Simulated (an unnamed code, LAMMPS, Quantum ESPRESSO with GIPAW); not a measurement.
# Hf2Si11O26: from melt to NMR spectrum, part 3 of 3

LAMMPS, the unnamed code and Quantum ESPRESSO with GIPAW; PBE.

So far. Step 3 (Electric field gradients): ELF in the bc plane at fractional x = 0.432, with atoms of Hf and Si and O within 0.2 Å of it. It is the smooth field of the valence electrons, not physical close to the nuclei.

## (5) GIPAW: job nmr

Level of this step: DFT, PBE, plane-wave PAW (pslibrary 1.0.0 recipes), scalar-relativistic, GIPAW shieldings (Quantum ESPRESSO with GIPAW).

A weak, long-wave magnetic field induces currents, and the field that they make at each nucleus is its shielding.

Contents of nmr.in:

```
&inputgipaw
  job = 'nmr'
  prefix = 'x'
  tmp_dir = './tmp/'
  restart_mode = 'from_scratch'
  verbosity = 'low'
  q_gipaw = 0.01
  spline_ps = .true.
  conv_threshold = 1.0d-12
  use_nmr_macroscopic_shape = .false.
  pawproj(1) = .true.
  pawproj(2) = .true.
  pawproj(3) = .true.
/
```

On the command line:

```console
mpirun -np 4 gipaw.x -in nmr.in > nmr.out
```

The log of the run:

```text
[banner, memory and clock lines left out]
[a note of our patched build left out]

     Parallelizing q-star over 1 images

     IMPORTANT: XC functional enforced from input :
     Exchange-correlation= PBE
                           (   1   4   3   4   0   0   0)
     Any further DFT definition will be discarded
     Please, verify this is what you really want

     Check: negative core charge=   -0.000003
[...]
projs nearly linearly dependent: l=0  n1,n2= 1, 2  s=  0.99147778
[...]
alpha_pv=    121.5208 eV

     spline_ps is .false., expect some extrapolation errors

     q-space interpolation up to    60.00 Rydberg

     GIPAW job: nmr
     NMR macroscopic correction: no
[...]
Computing the magnetic susceptibility     isolve=0    ethr=  0.1000E-11
     Starting from scratch
     k-point #    1 of     1      pool #  1

     End of magnetic susceptibility calculation

     f-sum rule (1st term):
          -216.0690          0.0734          0.1109
             0.0734       -216.0720          0.0666
             0.1100          0.0699       -216.1056

     f-sum rule (2nd term):
            -4.7062          0.0024         -0.0111
             0.0021         -4.7134         -0.0020
            -0.0108         -0.0020         -4.7000

     f-sum rule (should be  -220.8149):
          -220.7753          0.0757          0.0998
             0.0755       -220.7854          0.0646
             0.0992          0.0678       -220.8055

[... susceptibilities left out ...]
     Contributions to the NMR chemical shifts: -------------------------------

     Macroscopic shape contribution in ppm:                    0.00
             0.0000          0.0000          0.0000
             0.0000          0.0000          0.0000
             0.0000          0.0000          0.0000

     Core contribution in ppm:

     Atom  1  Hf  pos: (  0.385038  0.715461  0.777591)  core sigma:        8993.60
     Atom  2  Hf  pos: (  0.067642  0.831014  0.508374)  core sigma:        8993.60
     Atom  3  Si  pos: (  0.279121  0.449838  0.442536)  core sigma:         837.79
     Atom  4  Si  pos: (  0.425780  0.138908  0.001239)  core sigma:         837.79
     Atom  5  Si  pos: (  0.754449  0.086322  0.231564)  core sigma:         837.79
     Atom  6  Si  pos: (  0.472877  0.509698  0.095641)  core sigma:         837.79
     Atom  7  Si  pos: (  0.242295  0.140378  0.683738)  core sigma:         837.79
[...]
Atom 13  Si  pos: (  0.880563  0.238381  0.732684)  core sigma:         837.79
     Atom 14  O   pos: (  0.518223  0.901534  0.680494)  core sigma:         271.07
     Atom 15  O   pos: (  0.673454  1.040027  0.402621)  core sigma:         271.07
     Atom 16  O   pos: (  0.809903  0.325846  0.906308)  core sigma:         271.07
     Atom 17  O   pos: (  0.127163  0.791319  0.781991)  core sigma:         271.07
     Atom 18  O   pos: (  0.092508  0.402472  0.369278)  core sigma:         271.07
[...]
Atom 39  O   pos: (  0.892685  0.621233  0.378646)  core sigma:         271.07

     Bare contribution in ppm:

     Atom  1  Hf  pos: (  0.385038  0.715461  0.777591)  bare sigma:          19.39
[...]
Atom  2  Hf  pos: (  0.067642  0.831014  0.508374)  bare sigma:          22.26
[...]
Atom  3  Si  pos: (  0.279121  0.449838  0.442536)  bare sigma:         -25.83
[...]
Atom  4  Si  pos: (  0.425780  0.138908  0.001239)  bare sigma:         -25.74
[...]
Atom  5  Si  pos: (  0.754449  0.086322  0.231564)  bare sigma:         -25.15
[...]
Atom  6  Si  pos: (  0.472877  0.509698  0.095641)  bare sigma:         -26.49
[...]
Atom  7  Si  pos: (  0.242295  0.140378  0.683738)  bare sigma:         -25.32
[...]
Atom 13  Si  pos: (  0.880563  0.238381  0.732684)  bare sigma:         -25.94
[...]
Atom 15  O   pos: (  0.673454  1.040027  0.402621)  Total sigma:         209.23
[...]
O      15    anisotropy:     85.74    eta:    0.1014
[...]
Atom 16  O   pos: (  0.809903  0.325846  0.906308)  Total sigma:         205.79
[...]
O      16    anisotropy:     65.36    eta:    0.4581
[...]
Atom 17  O   pos: (  0.127163  0.791319  0.781991)  Total sigma:          83.52
[...]
O      17    anisotropy:    -74.60    eta:    0.8713
[...]
Atom 18  O   pos: (  0.092508  0.402472  0.369278)  Total sigma:         190.86
[...]
O      18    anisotropy:     55.99    eta:    0.3264
[...]
Atom 19  O   pos: (  0.355984  0.692683  1.029810)  Total sigma:          36.45
[...]
O      19    anisotropy:    238.34    eta:    0.2577
[...]
Atom 20  O   pos: (  0.933665  0.029918  0.149426)  Total sigma:         211.08
[...]
O      20    anisotropy:     85.23    eta:    0.2240
[...]
Atom 21  O   pos: (  0.154238  1.072472  0.580409)  Total sigma:          91.54
[...]
O      21    anisotropy:    166.92    eta:    0.8636
[...]
Atom 22  O   pos: (  0.369834  0.085779  0.841614)  Total sigma:         202.89
[...]
O      22    anisotropy:     50.99    eta:    0.6876
[...]
Atom 23  O   pos: (  0.874964  0.387074  0.592751)  Total sigma:         184.09
[...]
O      23    anisotropy:     76.80    eta:    0.2198
[...]
Atom 24  O   pos: (  0.849484  0.870637  0.638382)  Total sigma:         169.59
[...]
O      24    anisotropy:     50.28    eta:    0.8478
[...]
Atom 25  O   pos: (  0.680377  0.509699  0.076801)  Total sigma:         191.05
[...]
O      25    anisotropy:     49.18    eta:    0.4512
[...]
Atom 26  O   pos: (  0.859373  0.654929  0.912922)  Total sigma:         205.12
[...]
O      26    anisotropy:     84.50    eta:    0.0940
[...]
Atom 27  O   pos: (  0.601494  0.078196  0.093381)  Total sigma:         222.29
[...]
O      27    anisotropy:     84.20    eta:    0.1221
[...]
Atom 28  O   pos: (  0.263180  0.636926  0.544087)  Total sigma:          69.86
[...]
O      28    anisotropy:    -59.70    eta:    0.3454
[...]
Atom 29  O   pos: (  0.569144  0.546821  0.782263)  Total sigma:          18.06
[...]
O      29    anisotropy:    293.78    eta:    0.2834
[...]
Atom 30  O   pos: (  0.100177  0.897295  0.273334)  Total sigma:          27.49
[...]
O      30    anisotropy:    306.19    eta:    0.6338
[...]
Atom 31  O   pos: (  0.268061  0.077247  0.117313)  Total sigma:         211.60
[...]
O      31    anisotropy:     77.88    eta:    0.0826
[...]
Atom 32  O   pos: (  0.357120  0.360323  1.027913)  Total sigma:         185.63
[...]
O      32    anisotropy:     58.69    eta:    0.1660
[...]
Atom 33  O   pos: ( -0.039903  1.007731  0.994565)  Total sigma:         207.46
[...]
O      33    anisotropy:     76.81    eta:    0.1281
[...]
Atom 34  O   pos: (  0.417195  0.486522  0.293957)  Total sigma:         222.04
[...]
O      34    anisotropy:     88.30    eta:    0.1144
[...]
Atom 35  O   pos: (  0.077569  0.215846  0.787539)  Total sigma:         190.31
[...]
O      35    anisotropy:     74.70    eta:    0.3371
[...]
Atom 36  O   pos: (  0.753562  0.081744  0.691795)  Total sigma:         204.73
[...]
O      36    anisotropy:     70.51    eta:    0.2208
[...]
Atom 37  O   pos: (  0.771399  0.278489  0.304730)  Total sigma:         199.35
[...]
O      37    anisotropy:     56.04    eta:    0.8386
[...]
Atom 38  O   pos: (  0.331445  0.298791  0.574886)  Total sigma:         204.57
[...]
O      38    anisotropy:     83.34    eta:    0.2272
[...]
Atom 39  O   pos: (  0.892685  0.621233  0.378646)  Total sigma:          31.82
[...]
O      39    anisotropy:    234.46    eta:    0.4393
[...]
```

This build of gipaw.x prints that it isn't audited and that its numbers are no references by themselves.

The f-sum rule, a check on cutoff and mesh, is missed by at most 0.040 electrons on its diagonal, or 0.001 an atom. Its off-diagonal terms don't vanish on a single k-point.

## (6) Sites, surroundings and shifts

A spectrum shows classes of sites and no single atoms, so each atom is labelled by its neighbours.

To turn shieldings into shifts, lines fitted to measured solids are used. 29Si: δ = (307.6 − σ) / 1.246, zero at TMS, fitted to 11 measured sites in Al2Si2O5(OH)4, Al2SiO5, BaSiO3, Li2Si2O5, LiAlSi2O6, Mg3Si4O10(OH)2, Na2Si2O5, SiO2 and SrLi2SiO4 and others, with a scatter of 1.4 ppm (standard error over the points kept). Those crystals were relaxed in atoms and cell by the unnamed code on the PAW set used for this model (soft_1). The σ that goes into the line is σ_iso plus the shape term of a spherical sample, 6.7 ppm here. The silicon line rests on four-coordinate oxides alone. Of the shifts, some of 29Si (fitted from -108.5 to -68 ppm) lie beyond the fitted range, where the error can exceed the scatter.

The shieldings hold no macroscopic shape term. Neighbours count within bond cut-offs, each next neighbour once, also across a shared edge; Qn counts bridges to any network cation, and angles are those at anions between two network cations; modifiers count anions within a fixed reach (Li 2.6, Na and Ca 3.0, Sr 3.2, Ba 3.4, K 3.45 Å to O), and bonds to H stay out of an anion's mean; (×n) marks like atoms. Qn is a tetrahedron with n bridging anions; a number in brackets is a coordination number. C_Q is for 17O and 177Hf.

```csv
atom,surroundings,further,mean bond (Å),bridge angle (°),σ_iso (ppm),span (ppm),δ_iso (ppm),C_Q (MHz),η_Q
Hf1,Hf[5],"next 1 Hf, 5 Si (an anion bridges three) (a shared edge)",2.050,137,4691,1033,-,3202.3,0.18
Hf2,Hf[6],"next 1 Hf, 6 Si (an anion bridges three) (a shared edge)",2.135,142,4859,825,-,3697.7,0.41
Si3,Q4,"next 2 Hf, 3 Si (an anion bridges three)",1.646,141,424.9,43.8,-99.6,-,-
Si4,Q4,next 4 Si,1.633,143,432.8,18.6,-105.9,-,-
Si5,Q4,next 4 Si,1.636,153,445.7,24.4,-116.2,-,-
Si6,Q4,"next 1 Hf, 3 Si",1.638,133,416.9,55.3,-93.1,-,-
Si7,Q4,"next 1 Hf, 3 Si",1.651,144,428.9,73.8,-102.8,-,-
Si8,Q4,"next 2 Hf, 3 Si (an anion bridges three) (a shared edge)",1.629,149,428.0,71.4,-102.1,-,-
Si9,Q4,"next 1 Hf, 3 Si",1.622,149,440.5,31.3,-112.1,-,-
Si10,Q4,"next 2 Hf, 3 Si (an anion bridges three)",1.640,151,435.1,64.8,-107.7,-,-
Si11,Q4,"next 1 Hf, 3 Si",1.634,132,420.5,20.8,-96.0,-,-
Si12,Q4,"next 1 Hf, 3 Si",1.637,136,426.2,63.9,-100.6,-,-
Si13,Q4,next 4 Si,1.624,141,429.2,29.9,-103.0,-,-
O14,bridging Hf-O-Si,-,1.791,158,65.5,-,-,-4.54,0.25
O15,bridging Si-O-Si,-,1.645,147,209.2,-,-,-6.61,0.04
O16,bridging Si-O-Si,-,1.637,127,205.8,-,-,-5.76,0.38
O17,O on 3 (HfHfSi),-,1.994,-,83.5,-,-,-3.68,0.58
O18,bridging Si-O-Si,-,1.642,130,190.9,-,-,-5.54,0.43
O19,bridging Hf-O-Si,-,1.823,122,36.5,-,-,-3.88,0.38
O20,bridging Si-O-Si,-,1.623,165,211.1,-,-,-6.92,0.03
O21,bridging Hf-O-Si,-,1.861,160,91.5,-,-,-4.68,0.40
O22,bridging Si-O-Si,-,1.652,130,202.9,-,-,-6.24,0.22
O23,bridging Si-O-Si,-,1.623,141,184.1,-,-,-5.36,0.26
O24,O on 3 (HfSiSi),-,1.904,-,169.6,-,-,5.52,0.81
O25,bridging Si-O-Si,-,1.642,119,191.0,-,-,-5.40,0.57
O26,bridging Si-O-Si,-,1.609,152,205.1,-,-,-6.02,0.24
O27,bridging Si-O-Si,-,1.635,156,222.3,-,-,-6.99,0.14
O28,O on 3 (HfHfSi),-,2.019,-,69.9,-,-,4.26,0.81
O29,bridging Hf-O-Si,-,1.805,131,18.1,-,-,-3.89,0.23
O30,bridging Hf-O-Si,-,1.779,139,27.5,-,-,-3.77,0.52
O31,bridging Si-O-Si,-,1.620,148,211.6,-,-,-6.25,0.26
O32,bridging Si-O-Si,-,1.630,138,185.6,-,-,-5.63,0.41
O33,bridging Si-O-Si,-,1.617,145,207.5,-,-,-6.04,0.24
O34,bridging Si-O-Si,-,1.634,153,222.0,-,-,-6.87,0.15
O35,bridging Si-O-Si,-,1.635,148,190.3,-,-,-6.42,0.28
O36,bridging Si-O-Si,-,1.620,148,204.7,-,-,-6.16,0.11
O37,bridging Si-O-Si,-,1.636,145,199.3,-,-,-6.92,0.18
O38,bridging Si-O-Si,-,1.658,140,204.6,-,-,-6.75,0.11
O39,bridging Hf-O-Si,-,1.820,128,31.8,-,-,-4.47,0.49
```

Gathered by surroundings (P_Q = |C_Q| (1 + η²/3)^½):

```csv
nucleus,surroundings,atoms,scale,mean (ppm),range (ppm),mean P_Q (MHz)
29Si,Q4,11,δ_iso,-103.5,-116.2 to -93.1,-
17O,bridging Hf-O-Si,6,σ_iso,45.1,18.1 to 91.5,4.31
17O,O on 3 (HfHfSi),2,σ_iso,76.7,69.9 to 83.5,4.29
17O,O on 3 (HfSiSi),1,σ_iso,169.6,-,6.10
17O,bridging Si-O-Si,17,σ_iso,202.8,184.1 to 222.3,6.30
177Hf,Hf[5],1,σ_iso,4691,-,3220.39
177Hf,Hf[6],1,σ_iso,4859,-,3801.22
```

Simulated spectrum: 29Si MAS at 10 kHz, 16.4 T (138.8 MHz), lines broadened by 2 ppm; rigid lattice, with dipolar and J couplings left out.

δ (ppm), intensity and a bar:
```
    -14.5       0.00 
    -19.6       0.00 
    -24.8       0.00 
    -29.9       0.01 
    -35.0       0.00 
    -40.2       0.00 
    -45.3       0.00 
    -50.4       0.00 
    -55.6       0.00 
    -60.7       0.00 
    -65.8       0.00 
    -71.0       0.00 
    -76.1       0.00 
    -81.3       0.00 
    -86.4       0.00 
    -91.5       0.08 ###
    -93.2       0.37 ###########
    -96.2       0.37 ###########
    -96.7       0.30 #########
   -101.8       0.82 #########################
   -102.6       1.00 ##############################
   -106.1       0.44 #############
   -106.9       0.42 #############
   -112.1       0.38 ###########
   -116.3       0.36 ###########
   -117.2       0.20 ######
   -122.3       0.00 
   -127.5       0.00 
   -132.6       0.00 
   -137.7       0.00 
   -142.9       0.00 
   -148.0       0.00 
   -153.1       0.00 
   -158.3       0.00 
   -163.4       0.00 
   -168.6       0.00 
   -173.7       0.01 
   -178.8       0.00 
   -184.0       0.00 
   -189.1       0.00 
   -193.8       0.00
```

Well-separated maxima, weaker and overlapping ones left out (ppm: height): -93.2: 0.37, -96.2: 0.37, -102.6: 1.00, -106.1: 0.44, -112.1: 0.38, -116.3: 0.36. Spinning sidebands lie 72 ppm apart.

## (7) What the settings change

One setting is changed on the same model to see how far the values hang on it.

Mean and r.m.s. change of σ_iso (ppm) by element against the run above.

```csv
run,Si mean,Si r.m.s.,O mean,O r.m.s.,Hf mean,Hf r.m.s.
GIPAW's own projectors,+0.4,0.4,-2.5,2.5,+6.0,6.0
```

## (8) Summary of results

| Property | Result |
| --- | --- |
| non-bridging anions per network cation | 0.00 |
| 29Si in Q4 | 11 atoms, mean δ_iso -103.5 ppm |
| 17O, bridging Hf-O-Si | 6 atoms, mean σ_iso 45.1 ppm, mean P_Q 4.31 MHz |
| 17O, O on 3 (HfHfSi) | 2 atoms, mean σ_iso 76.7 ppm, mean P_Q 4.29 MHz |
| 17O, O on 3 (HfSiSi) | 1 atom, mean σ_iso 169.6 ppm, mean P_Q 6.10 MHz |
| 17O, bridging Si-O-Si | 17 atoms, mean σ_iso 202.8 ppm, mean P_Q 6.30 MHz |
| 177Hf, Hf with 5 neighbours | 1 atom, mean σ_iso 4691 ppm, mean P_Q 3220.39 MHz |
| 177Hf, Hf with 6 neighbours | 1 atom, mean σ_iso 4859 ppm, mean P_Q 3801.22 MHz |

The 39 atoms fall into 7 classes of surroundings; 29Si covers δ_iso -116.2 to -93.1 ppm over Q4. Over the 11 sites of class Q4, δ_iso falls with the mean bridging angle, by 0.82 ppm for each degree (correlation -0.88). The cell grew by 2.1 % in volume. With GIPAW's own projectors the shieldings of Hf move most, by 6.0 ppm r.m.s. A cell this small, quenched at 20 K/ps, samples local units but gives no reliable shares of them. The swapped cations sit on sites inherited from the quenched model, so the network has not adjusted to them beyond a local relaxation. In tests on four oxide crystals this set-up gave field gradients 4 to 9 % above those of a second PAW code at oxygen, and 6 % below at Al in corundum. Spin-orbit coupling is missing, which matters for the heavy atoms and their light neighbours. Semilocal functionals place the empty d states of Hf too low, which deshields neighbouring O and F too much. The response used a single k-point, (¼, ¼, ¼). In tests on three oxide cells of about 25 atoms that left errors of 1 to 3.5 ppm on Si and Al, under 1 ppm on B, Li and H and 5 to 12 ppm on O (r.m.s., against a shifted 2×2×2 mesh); other nuclei were not tested. Spans missed by up to 10 ppm on Si and Al and by tens of ppm on O, so none are given for anions.

[Banner, clock, file and message-heading lines were taken out of the pw.x and gipaw.x logs.]

[Logs are printed without paths, hosts, clocks, repeated set-up lines and the standing remarks that a program may print on its own settings, such as how far it seeks lower states.]

[Hosts, paths, dates, database ids (printed as entryN), source tags and the programs' standing remarks are cut or masked in the printed files.]

[Where a shifted k mesh is named, it is that of the shielding runs; field gradients and relaxations by the unnamed code can have run on the unshifted mesh.]

[This study's Quantum ESPRESSO runs used a patched development version (8.0dev).]
